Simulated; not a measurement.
## What other settings do to the phonons of InGe2 (built on the sites of a database entry of ScSi2)

Aim: a phonon run on InGe2 (built on the sites of a database entry of ScSi2) at the usual settings, then tests of other inputs against it.

Program: an electronic-structure code. Level of theory: DFT PBE, scalar-relativistic, plane waves, norm-conserving pseudopotentials. Results are calculated unless marked as measured.

The structure was built from a prototype and need not be the compound's stable phase.

### Step 1. The starting structure

It takes space group P6/mmm (No. 191, hexagonal). Conventional cell: a = 4.481 Å, b = 4.481 Å, c = 4.179 Å, α = 90.00°, β = 90.00°, γ = 120.00°. In has 12 Ge at 3.33 Å nearest. Nearest to Ge lie 3 Ge at 2.59 Å and 6 In at 3.33 Å. Farther neighbours are not listed.

Coordinates:

```cif
data_structure
_symmetry_space_group_name_H-M 'P 1'
_symmetry_Int_Tables_number 1
_cell_length_a 4.4813
_cell_length_b 4.4813
_cell_length_c 4.1790
_cell_angle_alpha 90.000
_cell_angle_beta 90.000
_cell_angle_gamma 120.000
_cell_volume 72.68
loop_
_atom_site_label
_atom_site_type_symbol
_atom_site_fract_x
_atom_site_fract_y
_atom_site_fract_z
_atom_site_occupancy
In1 In 0.00000 0.00000 0.00000 1
Ge2 Ge 0.33333 0.66667 0.50000 1
Ge3 Ge 0.66667 0.33333 0.50000 1
```

### Step 2. Modes at Γ

The cell comes from relaxations at this level that are not shown. The zone centre comes first: it holds the modes that light can see, as far as symmetry allows. No field response is asked, since the mesh shows no gap.

input.yaml reads:

```yaml
crystal:
  lattice:
    - [4.4813099044, 3.7191e-06, 0.0]
    - [-2.240658173, 3.8809263599, 0.0]
    - [0.0, 0.0, 4.1789659809]
  atoms:
    - { symbol: In, position: [0.0, 0.0, 0.0] }
    - { symbol: Ge, position: [0.3333333333, 0.6666666667, 0.5] }
    - { symbol: Ge, position: [0.6666666667, 0.3333333333, 0.5] }
kpoints:
  mp_grid: { grid: [12, 12, 12] }
hamiltonian:
  xc: pbe
  pseudopotentials: { kind: nc }
scf:
  occupations: { method: methfessel_paxton, width: 0.2 }
output:
  eigenvalues: true
phonons:
  method: dfpt
```

Started as:

```
> dft run input.yaml --threads 8 --pin off --max-ram 14336MiB --backend cpu --events-out ev --progress --plain --runs-dir out
```

Numbers of over 12 decimals in the logs are rounded to 6 here.

What it wrote:

```text
Engine: dft, aarch64-unknown-linux-gnu
Pseudopotentials: kind: nc
Pseudopotential: In, nc, valence charge 13, recommended cutoff 952.398519 eV (normal), In.nc.paw
Pseudopotential: Ge, nc, valence charge 14, recommended cutoff 1061.244064 eV (normal), Ge.nc.paw
Functional definition: PBE
  parameter kappa = 0.804
  parameter beta = 0.066725
  exchange = pbe_x(kappa = kappa, mu = beta*pi^2/3)
  correlation = pbe_c(beta = beta)
Crystal: 3 atoms, lattice volume = 72.679 Å³
Basis set: ecut = 1061.244064 eV, 5705 PW (Γ), exchange–correlation on 96×96×90 points (8 copies of the dense FFT grid, shifted against one another)
Bands: 25, of which v1, the nominal top of the filled ones, is band 21 counted from 1 (20 counted from 0)
Symmetry: 24 space group operations
k-points: 476 of 1728 (irreducible under 2 space group operations, time reversal used)
Non-local potential: In, projectors of the file, l = 0: 2, l = 1: 2, l = 2: 2, l = 3: 1
Non-local potential: Ge, projectors of the file, l = 0: 2, l = 1: 2, l = 2: 2
Initial density: superposition of atomic densities (chi_scale 0.1, normalization cell, long waves kept (reshape's long-wave potential 0.00 eV rms))
Initial wavefunctions: pseudopotential atomic-orbital guess
Functional: x = pbe(κ = 0.804, μ = 0.219515), c = pbe(β = 0.066725)
SCF iter   1: F=—  HF=-6668.067566 eV  |F-HF|=—  |Δ(HF+E_count)|=         —  Δρ=1.90e-2  dr2=2.16e-1  ethr=3.10e-3  ⟨swp⟩=5.8  Hψ=48714  notcnv=0
preconditioner: auto → Kerker (q_TF=auto, 2.480 Å⁻¹)  [metal: Δε(μ)=0.018 eV  Ē_g=19.428 eV  σ=0.200 eV  W_gap=0.08  n_scr=20 (ndim 8)  ℏωp=27.9 eV  f_vac=0.000  D(μ)=1.29/eV (n_scr^D=8)]
SCF iter   2: F=—  HF=-6668.016712 eV  |F-HF|=—  |Δ(HF+E_count)|=   5.09e-2  S|Δr|=    0.00e0  Δρ=1.12e-2  dr2=8.25e-2  ethr=5.27e-4  ⟨swp⟩=1.0  Hψ=15708  notcnv=0
SCF iter   3: F=—  HF=-6667.993968 eV  |F-HF|=—  |Δ(HF+E_count)|=   2.27e-2  S|Δr|=    0.00e0  Δρ=2.66e-3  dr2=3.14e-3  ethr=2.01e-4  ⟨swp⟩=2.6  Hψ=20505  notcnv=0
SCF iter   4: F=—  HF=-6667.993512 eV  |F-HF|=—  |Δ(HF+E_count)|=   4.57e-4  S|Δr|=    0.00e0  Δρ=1.17e-3  dr2=4.46e-4  ethr=7.67e-6  ⟨swp⟩=2.0  Hψ=21688  notcnv=0
SCF iter   5: F=—  HF=-6667.993365 eV  |F-HF|=—  |Δ(HF+E_count)|=   1.46e-4  S|Δr|=    0.00e0  Δρ=2.14e-4  dr2=2.75e-5  ethr=1.09e-6  ⟨swp⟩=2.1  Hψ=21654  notcnv=0
SCF iter   6: F=—  HF=-6667.993359 eV  |F-HF|=—  |Δ(HF+E_count)|=   6.17e-6  S|Δr|=    0.00e0  Δρ=4.03e-5  dr2=2.02e-6  ethr=6.70e-8  ⟨swp⟩=3.3  Hψ=24768  notcnv=0
SCF iter   7: F=—  HF=-6667.993522 eV  |F-HF|=—  |Δ(HF+E_count)|=   1.63e-4  S|Δr|=    0.00e0  Δρ=1.46e-5  dr2=2.02e-7  ethr=4.92e-9  ⟨swp⟩=3.4  Hψ=23966  notcnv=0
SCF iter   8: F=—  HF=-6667.993522 eV  |F-HF|=—  |Δ(HF+E_count)|=   1.48e-8  S|Δr|=    0.00e0  Δρ=4.09e-6  dr2=1.94e-8  ethr=4.93e-10  ⟨swp⟩=2.2  Hψ=19494  notcnv=0
SCF iter   9: F=—  HF=-6667.993522 eV  |F-HF|=—  |Δ(HF+E_count)|=  5.94e-10  S|Δr|=    0.00e0  Δρ=1.09e-6  dr2=8.17e-10  ethr=4.74e-11  ⟨swp⟩=2.6  Hψ=19539  notcnv=0
SCF iter  10: F=—  HF=-6667.993522 eV  |F-HF|=—  |Δ(HF+E_count)|=  2.26e-10  S|Δr|=    0.00e0  Δρ=2.26e-7  dr2=4.34e-11  ethr=1.99e-12  ⟨swp⟩=3.2  Hψ=26877  notcnv=0
SCF iter  11: F=-6667.993522 eV  HF=-6667.993522 eV  |F-HF|=2.73e-12  |Δ(HF+E_count)|=  2.00e-11  S|Δr|=    0.00e0  Δρ=7.76e-8  dr2=3.22e-12  ethr=1.00e-12  ⟨swp⟩=11.5  Hψ=82459  notcnv=0
SCF 1 converged in 11 iterations: F = -6667.993522 eV  dr2 = 3.22e-12
DFPT response loops at Γ: preconditioner auto → Kerker (q_TF=auto, 2.480 Å⁻¹) (partly filled bands, converged f_vac=0.000); β = 1.00, the filter's whole step (`scf.mixing.beta` (0.50) is not read by the response loops under this deck's `scf.mixing.preconditioner`; to damp them name `kerker` or `kerker_dos`, under which they read `scf.mixing.beta`, and type it under 1.00, their step now; both keys bind the ground state too); Broyden in place of MSR1
SCF converged after 11 iterations
Stability not checked: this state was not tested for a lower state beside it, because cold or Methfessel-Paxton smearing, or corrected tetrahedra, fill the levels in a way that the test cannot read (fill_not_monotonic; see scf.lower_state_search)
Free energy (F): -6667.993522 eV
Harris-Foulkes:  -6667.993522 eV  (|F-HF|=2.73e-12)
Internal energy: -6667.993154 eV  (E = F + TS)
E sigma→0 (E₀):  -6667.993430 eV
Entropy (-TS):   -0.000368 eV (-0.123 meV/atom)
Fermi energy:    9.671791 eV
--- Per-component energies (eV) ---
  E_band       = -295.663776
  E_kinetic    = 4784.537448
  E_local      = -5354.302365  (includes V_loc(G=0)·N_el)
  E_nonlocal   = -2285.760242
  E_hartree    = 1832.236118
  E_xc         = -1731.101312
  E_vxc        = -1104.610859  (∫ρ·V_xc dr)
  E_ewald      = -3913.602801
  E_smearing   = -0.000368  (= −TS)
  E_closure    = 0.000000  (closes the sum)
  Σ components = -6667.993522   (vs F -6667.993522, Δ=0.00e0)
--- Band table (eV; the first three rows and the last of 476) ---
  k-point 0: bands = [... 17 lower, 6.8160, 7.6038, 7.7911, 7.7911, 9.9846, 9.9846, 13.5931, 14.4166]
  k-point 1: bands = [... 17 lower, 6.1673, 7.8068, 7.8068, 8.2798, 10.0518, 10.0518, 13.7801, 14.2142]
  k-point 2: bands = [... 17 lower, 6.2378, 7.8508, 7.8508, 9.1610, 10.2519, 10.2519, 13.7261, 14.2970]
  k-point 475: bands = [... 17 lower, 4.8720, 5.4338, 7.3440, 8.0985, 11.4973, 11.6615, 14.5997, 15.7353]
--- Phonons (Γ-DFPT): 4 representative perturbations + reference, on 476 of 1728 k-points (Σ response iterations 14) ---
  k mesh reduced under 2 symmetry operations, with k and −k counted as one. Each operation leaves every solved perturbation unchanged. A smaller set is not used because it would not reduce the number of displacements times k-points to solve
  ASR residual: 2.030e-4 → 0.000e0 eV/Å²; symmetrization residual: 4.036e-4 eV/Å²
  ASR residual per site (eV/Å²): 2.03e-4 1.37e-4 1.37e-4
  Γ frequencies (cm⁻¹): -49.64 0.00 0.00 0.00 50.18 50.18 93.98 204.36 204.36
  non-analytic LO–TO correction: not included (Born effective charges unavailable; polar crystals: no LO–TO splitting at Γ)
```

It took 2.5 min on 8 threads of Arm Neoverse V2, shared host; peak memory 8.1 GiB.

Reading the cycles: dr2 is the Hartree energy of the density residual (eV), the measure of convergence; HF is the Harris–Foulkes estimate of the energy, which meets the free energy F at convergence.

Numbers from this step:

- volume per atom: 24.23 Å³
- gap on the k-mesh: 0 eV
- sum-rule residual before enforcement: 2.03e-4 eV/Å²
- point group: 6/mmm
- highest optical mode at the zone centre (no LO-TO term): 204.4 cm⁻¹
- lowest optical zone-centre mode: -49.64 cm⁻¹

Patterns of degenerate modes are one choice out of their space. Modes at Γ, with each element's share of the kinetic energy (negative means imaginary):

| mode | frequency (cm⁻¹) | symmetry | In % | Ge % |
| --- | --- | --- | --- | --- |
| 1 | -49.6 | B1g | 0 | 100 |
| 2 | 0.0 | acoustic | 44 | 56 |
| 3 | 0.0 | acoustic | 44 | 56 |
| 4 | 0.0 | acoustic | 44 | 56 |
| 5 | 50.2 | E1u | 56 | 44 |
| 6 | 50.2 | E1u | 56 | 44 |
| 7 | 94.0 | A2u | 56 | 44 |
| 8 | 204.4 | E2g | 0 | 100 |
| 9 | 204.4 | E2g | 0 | 100 |

Displacements in mode 1 (-49.6 cm⁻¹), the largest set to 1:
```
In1  0.00  0.00  0.00
Ge2  0.00  0.00  1.00
Ge3  0.00  0.00 -1.00
```

Displacements in mode 7 (94.0 cm⁻¹), the largest set to 1:
```
In1  0.00  0.00  1.00
Ge2  0.00  0.00 -0.79
Ge3  0.00  0.00 -0.79
```

Before it was imposed, the acoustic sum rule was missed by 2.0e-4 eV/Å². Small misses are needed for a sound result but don't prove that mesh and cutoff are converged. The lowest optical mode is imaginary, 49.6i cm⁻¹, so the energy falls along it.

### Step 3. Phonons on a q mesh

The mesh has a single point along some directions, so zone-edge points there are not solved. Linear response on a 1×1×2 q mesh gives force constants as far as a supercell of that size would.

input.yaml: that of step 2 with these lines changed.

```diff
@@ -20 +20,9 @@
   method: dfpt
+  qmesh: [1, 1, 2]
+  temperatures: { t_max: 1000, t_step: 50 }
+  qpath:
+    path:
+      - [[0.0, 0.0, 0.0], [0.5, 0.0, 0.0], [0.33333333, 0.33333333, 0.0], [0.0, 0.0, 0.0], [0.0, 0.0, 0.5], [0.5, 0.0, 0.5], [0.33333333, 0.33333333, 0.5], [0.0, 0.0, 0.5]]
+      - [[0.5, 0.0, 0.5], [0.5, 0.0, 0.0]]
+      - [[0.33333333, 0.33333333, 0.5], [0.33333333, 0.33333333, 0.0]]
+    npoints: 10
```

What it wrote:

```text
[...]
Crystal: 3 atoms, lattice volume = 72.679 Å³
Basis set: ecut = 1061.244064 eV, 5705 PW (Γ), exchange–correlation on 96×96×90 points (8 copies of the dense FFT grid, shifted against one another)
Bands: 25, of which v1, the nominal top of the filled ones, is band 21 counted from 1 (20 counted from 0)
Symmetry: 24 space group operations
k-points: 133 of 1728
[...]
SCF iter   1: F=—  HF=-6668.067541 eV  |F-HF|=—  |Δ(HF+E_count)|=         —  Δρ=1.90e-2  dr2=2.16e-1  ethr=3.10e-3  ⟨swp⟩=5.7  Hψ=13586  notcnv=0
[...]
SCF iter  11: F=-6667.993522 eV  HF=-6667.993522 eV  |F-HF|=5.46e-12  |Δ(HF+E_count)|=  2.73e-11  S|Δr|=    0.00e0  Δρ=8.50e-8  dr2=3.80e-12  ethr=1.00e-12  ⟨swp⟩=11.6  Hψ=23009  notcnv=0
SCF 1 converged in 11 iterations: F = -6667.993522 eV  dr2 = 3.80e-12
phonons: the bands overlap, so this run is a metal and interpolates without the dipole-dipole term. If the crystal is really an insulator or semiconductor, its LO-TO splitting is missing
NSCF: frozen V_eff on 133 k-points
WARN: eigensolver did not converge in 24 slots of this pass, the one above among them; of largest residual over every band (k=21): 1 band(s) unlocked (lowest unlocked band 24, counted from 0; max residual 1.03e-3 eV among the unlocked bands, 1.03e-3 eV over every band); of lowest unlocked band (k=15): band 24
[...]
DFPT response loops at q = (0, 0, 0) (fractional): preconditioner auto → Kerker (q_TF=auto, 2.480 Å⁻¹) (partly filled bands, converged f_vac=0.000); β = 1.00, the filter's whole step (`scf.mixing.beta` (0.50) is not read by the response loops under this deck's `scf.mixing.preconditioner`; to damp them name `kerker` or `kerker_dos`, under which they read `scf.mixing.beta`, and type it under 1.00, their step now; both keys bind the ground state too); Broyden in place of MSR1
[...]
SCF converged after 11 iterations
[...]
Free energy (F): -6667.993522 eV
[...]
Internal energy: -6667.993154 eV  (E = F + TS)
E sigma→0 (E₀):  -6667.993430 eV
Entropy (-TS):   -0.000368 eV (-0.123 meV/atom)
Fermi energy:    9.671791 eV
[...]
--- Band table (eV; the first three rows and the last of 133) ---
  k-point 0: bands = [... 17 lower, 6.8160, 7.6038, 7.7911, 7.7911, 9.9846, 9.9846, 13.5931, 14.4166]
  k-point 1: bands = [... 17 lower, 6.1673, 7.8068, 7.8068, 8.2798, 10.0518, 10.0518, 13.7801, 14.2142]
  k-point 2: bands = [... 17 lower, 6.2378, 7.8508, 7.8508, 9.1610, 10.2519, 10.2519, 13.7261, 14.2970]
  k-point 132: bands = [... 17 lower, 4.9284, 5.6828, 7.0028, 7.0028, 12.8486, 12.8486, 13.1185, 15.8740]
--- Phonons (Γ-DFPT): 4 representative perturbations + reference (Σ response iterations 12) ---
  ASR residual: 4.154e-4 → 0.000e0 eV/Å²; symmetrization residual: 2.833e-5 eV/Å²
  ASR residual per site (eV/Å²): 4.15e-4 3.50e-5 3.50e-5
  Γ frequencies (cm⁻¹): -49.65 0.00 0.00 0.00 50.16 50.16 93.97 204.36 204.36
--- Phonons (arbitrary-q DFPT): 2 irreducible q on the 1×1×2 mesh ---
  q = [0.0000, 0.0000, 0.0000] (star 1, of the zone-centre solve; hermiticity 9.90e-6, symmetrization 3.84e-7): -49.65 -0.00 0.00 0.00 50.16 50.16 93.97 204.36 204.36
  q = [0.0000, 0.0000, -0.5000] (star 1, 4 solved perturbations in 1302 linear systems a pass and spin channel, the states on 518 of 1728 k-point pairs; hermiticity 3.44e-7, symmetrization 1.72e-7, the responses' own estimated error 2.4e-4 eV/Å²): -62.12 44.76 44.76 46.66 46.66 67.62 77.67 196.03 196.03
  sum rule: each row above includes the acoustic sum rule's correction from the zone centre's row sums; it moved no ω² by more than (0.99 cm⁻¹)²
  mesh force constants: q→R imaginary residual 0.00e0; ASR residual 4.154e-4 → 0.000e0 eV/Å²; symmetrization residual 7.105e-15 eV/Å²
  interpolated dispersion: 93 rows × 9 modes
  density of states and harmonic sums: on the 16×16×16 q-mesh, interpolated from the force constants of a 1×1×2 supercell (no non-analytic term)
  largest difference from the sums on the solved wave vectors: F 3.24e-1 eV, S 4.57e-4 and C_V 1.33e-4 eV/K
  zero-point energy: 0.046819 eV/cell   skipped modes (ω ≤ 0): 258, of them read as no rigid motion or as one in doubt: 255 (9.575e-1 modes/cell left out, lowest -62.12 cm⁻¹)   left out of the sums: 1.06e-1 of the cell's modes: C_V's classical limit lies that fraction below 3 k_B per atom; for a crystal, a wire or a layer, F and S can be off by more, and a phonons.interpolated_qmesh denser along its periods is the remedy for the sampling
```

Elapsed: 3.4 min, on 8 threads; peak memory 6.5 GiB.

Numbers from this step:

- sum-rule residual before enforcement: 4.15e-4 eV/Å²
- lowest optical zone-centre mode: -49.65 cm⁻¹
- lowest mode on the q mesh (acoustic modes at Γ apart): -62.12 cm⁻¹
- highest frequency at a solved wavevector (no LO-TO term at Γ): 204.4 cm⁻¹

Frequencies (cm⁻¹) solved at each irreducible wavevector; negative means imaginary. Frequencies by wavevector, by row:

| q in reciprocal lattice units | star | mode 1 | mode 2 | mode 3 | mode 4 | mode 5 | mode 6 | mode 7 | mode 8 | mode 9 |
| --- | --- | --- | --- | --- | --- | --- | --- | --- | --- | --- |
| 0 0 0 | 1 | -49.6 | 0 | 0 | 0 | 50.2 | 50.2 | 94 | 204.4 | 204.4 |
| 0 0 -0.5 | 1 | -62.1 | 44.8 | 44.8 | 46.7 | 46.7 | 67.6 | 77.7 | 196 | 196 |

Symmetry leaves 2 wavevectors to solve. The lowest mode among them, the acoustic zeros apart, lies at q = (0, 0, -0.5) and is imaginary, 62.1i cm⁻¹, so the energy falls along it.

### Step 4. Test: SCF threshold 1e-05 eV

The change under test: SCF threshold 1e-05 eV. Left out, the threshold of a response run is 1e-10 eV or tighter, since second derivatives need a tighter ground state than energies do; the typed value is looser. Against the base run the input also has a cap on SCF iterations.

input.yaml: that of step 3 with these lines changed.

```diff
@@ -16,2 +16,4 @@
   occupations: { method: methfessel_paxton, width: 0.2 }
+  max_iter: 100
+  convergence: { dr2_threshold: 1.0e-05 }
 output:
```

What it wrote:

```text
[...]
Crystal: 3 atoms, lattice volume = 72.679 Å³
Basis set: ecut = 1061.244064 eV, 5705 PW (Γ), exchange–correlation on 96×96×90 points (8 copies of the dense FFT grid, shifted against one another)
Bands: 25, of which v1, the nominal top of the filled ones, is band 21 counted from 1 (20 counted from 0)
Symmetry: 24 space group operations
k-points: 133 of 1728
[...]
SCF iter   1: F=—  HF=-6668.067541 eV  |F-HF|=—  |Δ(HF+E_count)|=         —  Δρ=1.90e-2  dr2=2.16e-1  ethr=3.10e-3  ⟨swp⟩=5.7  Hψ=13586  notcnv=0
[...]
SCF iter   6: F=-6667.993521 eV  HF=-6667.993522 eV  |F-HF|=4.73e-7  |Δ(HF+E_count)|=   1.14e-6  S|Δr|=    0.00e0  Δρ=4.08e-5  dr2=2.06e-6  ethr=2.44e-8  ⟨swp⟩=20.7  Hψ=43295  notcnv=0
SCF 1 converged in 6 iterations: F = -6667.993521 eV  dr2 = 2.06e-6
[...]
SCF converged after 6 iterations
[...]
Free energy (F): -6667.993521 eV
[...]
Internal energy: -6667.993157 eV  (E = F + TS)
E sigma→0 (E₀):  -6667.993430 eV
Entropy (-TS):   -0.000364 eV (-0.121 meV/atom)
Fermi energy:    9.671551 eV
[...]
--- Band table (eV; the first three rows and the last of 133) ---
  k-point 0: bands = [... 17 lower, 6.8158, 7.6037, 7.7905, 7.7905, 9.9843, 9.9843, 13.5926, 14.4165]
  k-point 1: bands = [... 17 lower, 6.1667, 7.8063, 7.8063, 8.2796, 10.0515, 10.0515, 13.7797, 14.2141]
  k-point 2: bands = [... 17 lower, 6.2372, 7.8503, 7.8503, 9.1608, 10.2516, 10.2516, 13.7259, 14.2965]
  k-point 132: bands = [... 17 lower, 4.9278, 5.6828, 7.0028, 7.0028, 12.8480, 12.8480, 13.1177, 15.8741]
[...]
ASR residual: 5.803e-2 → 0.000e0 eV/Å²; symmetrization residual: 9.961e-7 eV/Å²
  ASR residual per site (eV/Å²): 1.51e-2 5.80e-2 5.80e-2
  Γ frequencies (cm⁻¹): -49.64 0.00 0.00 0.00 50.17 50.17 93.98 204.37 204.37
--- Phonons (arbitrary-q DFPT): 2 irreducible q on the 1×1×2 mesh ---
[...]
interpolated dispersion: 93 rows × 9 modes
[...]
```

The job ended after 4 min (8 threads; peak memory 7.1 GiB; 31 min of CPU time).

Numbers from this step:

- sum-rule residual before enforcement: 0.05803 eV/Å²
- lowest optical zone-centre mode: -49.64 cm⁻¹
- lowest mode on the q mesh (acoustic modes at Γ apart): -62.1 cm⁻¹

Frequencies (cm⁻¹) solved at each irreducible wavevector; negative means imaginary. Frequencies by wavevector, by row:

| q in reciprocal lattice units | star | mode 1 | mode 2 | mode 3 | mode 4 | mode 5 | mode 6 | mode 7 | mode 8 | mode 9 |
| --- | --- | --- | --- | --- | --- | --- | --- | --- | --- | --- |
| 0 0 0 | 1 | -49.6 | 0 | 0 | 0 | 50.2 | 50.2 | 94 | 204.4 | 204.4 |
| 0 0 -0.5 | 1 | -62.1 | 44.8 | 44.8 | 46.7 | 46.7 | 67.6 | 77.7 | 196 | 196 |

Patterns of degenerate modes are one choice out of their space. The modes at Γ (shares of kinetic energy by element, %) (negative means imaginary):

(Unchanged from step 2.)

With SCF threshold 1e-05 eV the modes on the same q mesh, paired by rank, move by less than 0.1 cm⁻¹.

(Part 1 of 2 ends here.)

[Logs are printed without paths, hosts, clocks, repeated set-up lines and the standing remarks that a program may print on its own settings, such as how far it seeks lower states.]

[Hosts, paths, dates, database ids (printed as entryN), source tags and the programs' standing remarks are cut or masked in the printed files.]
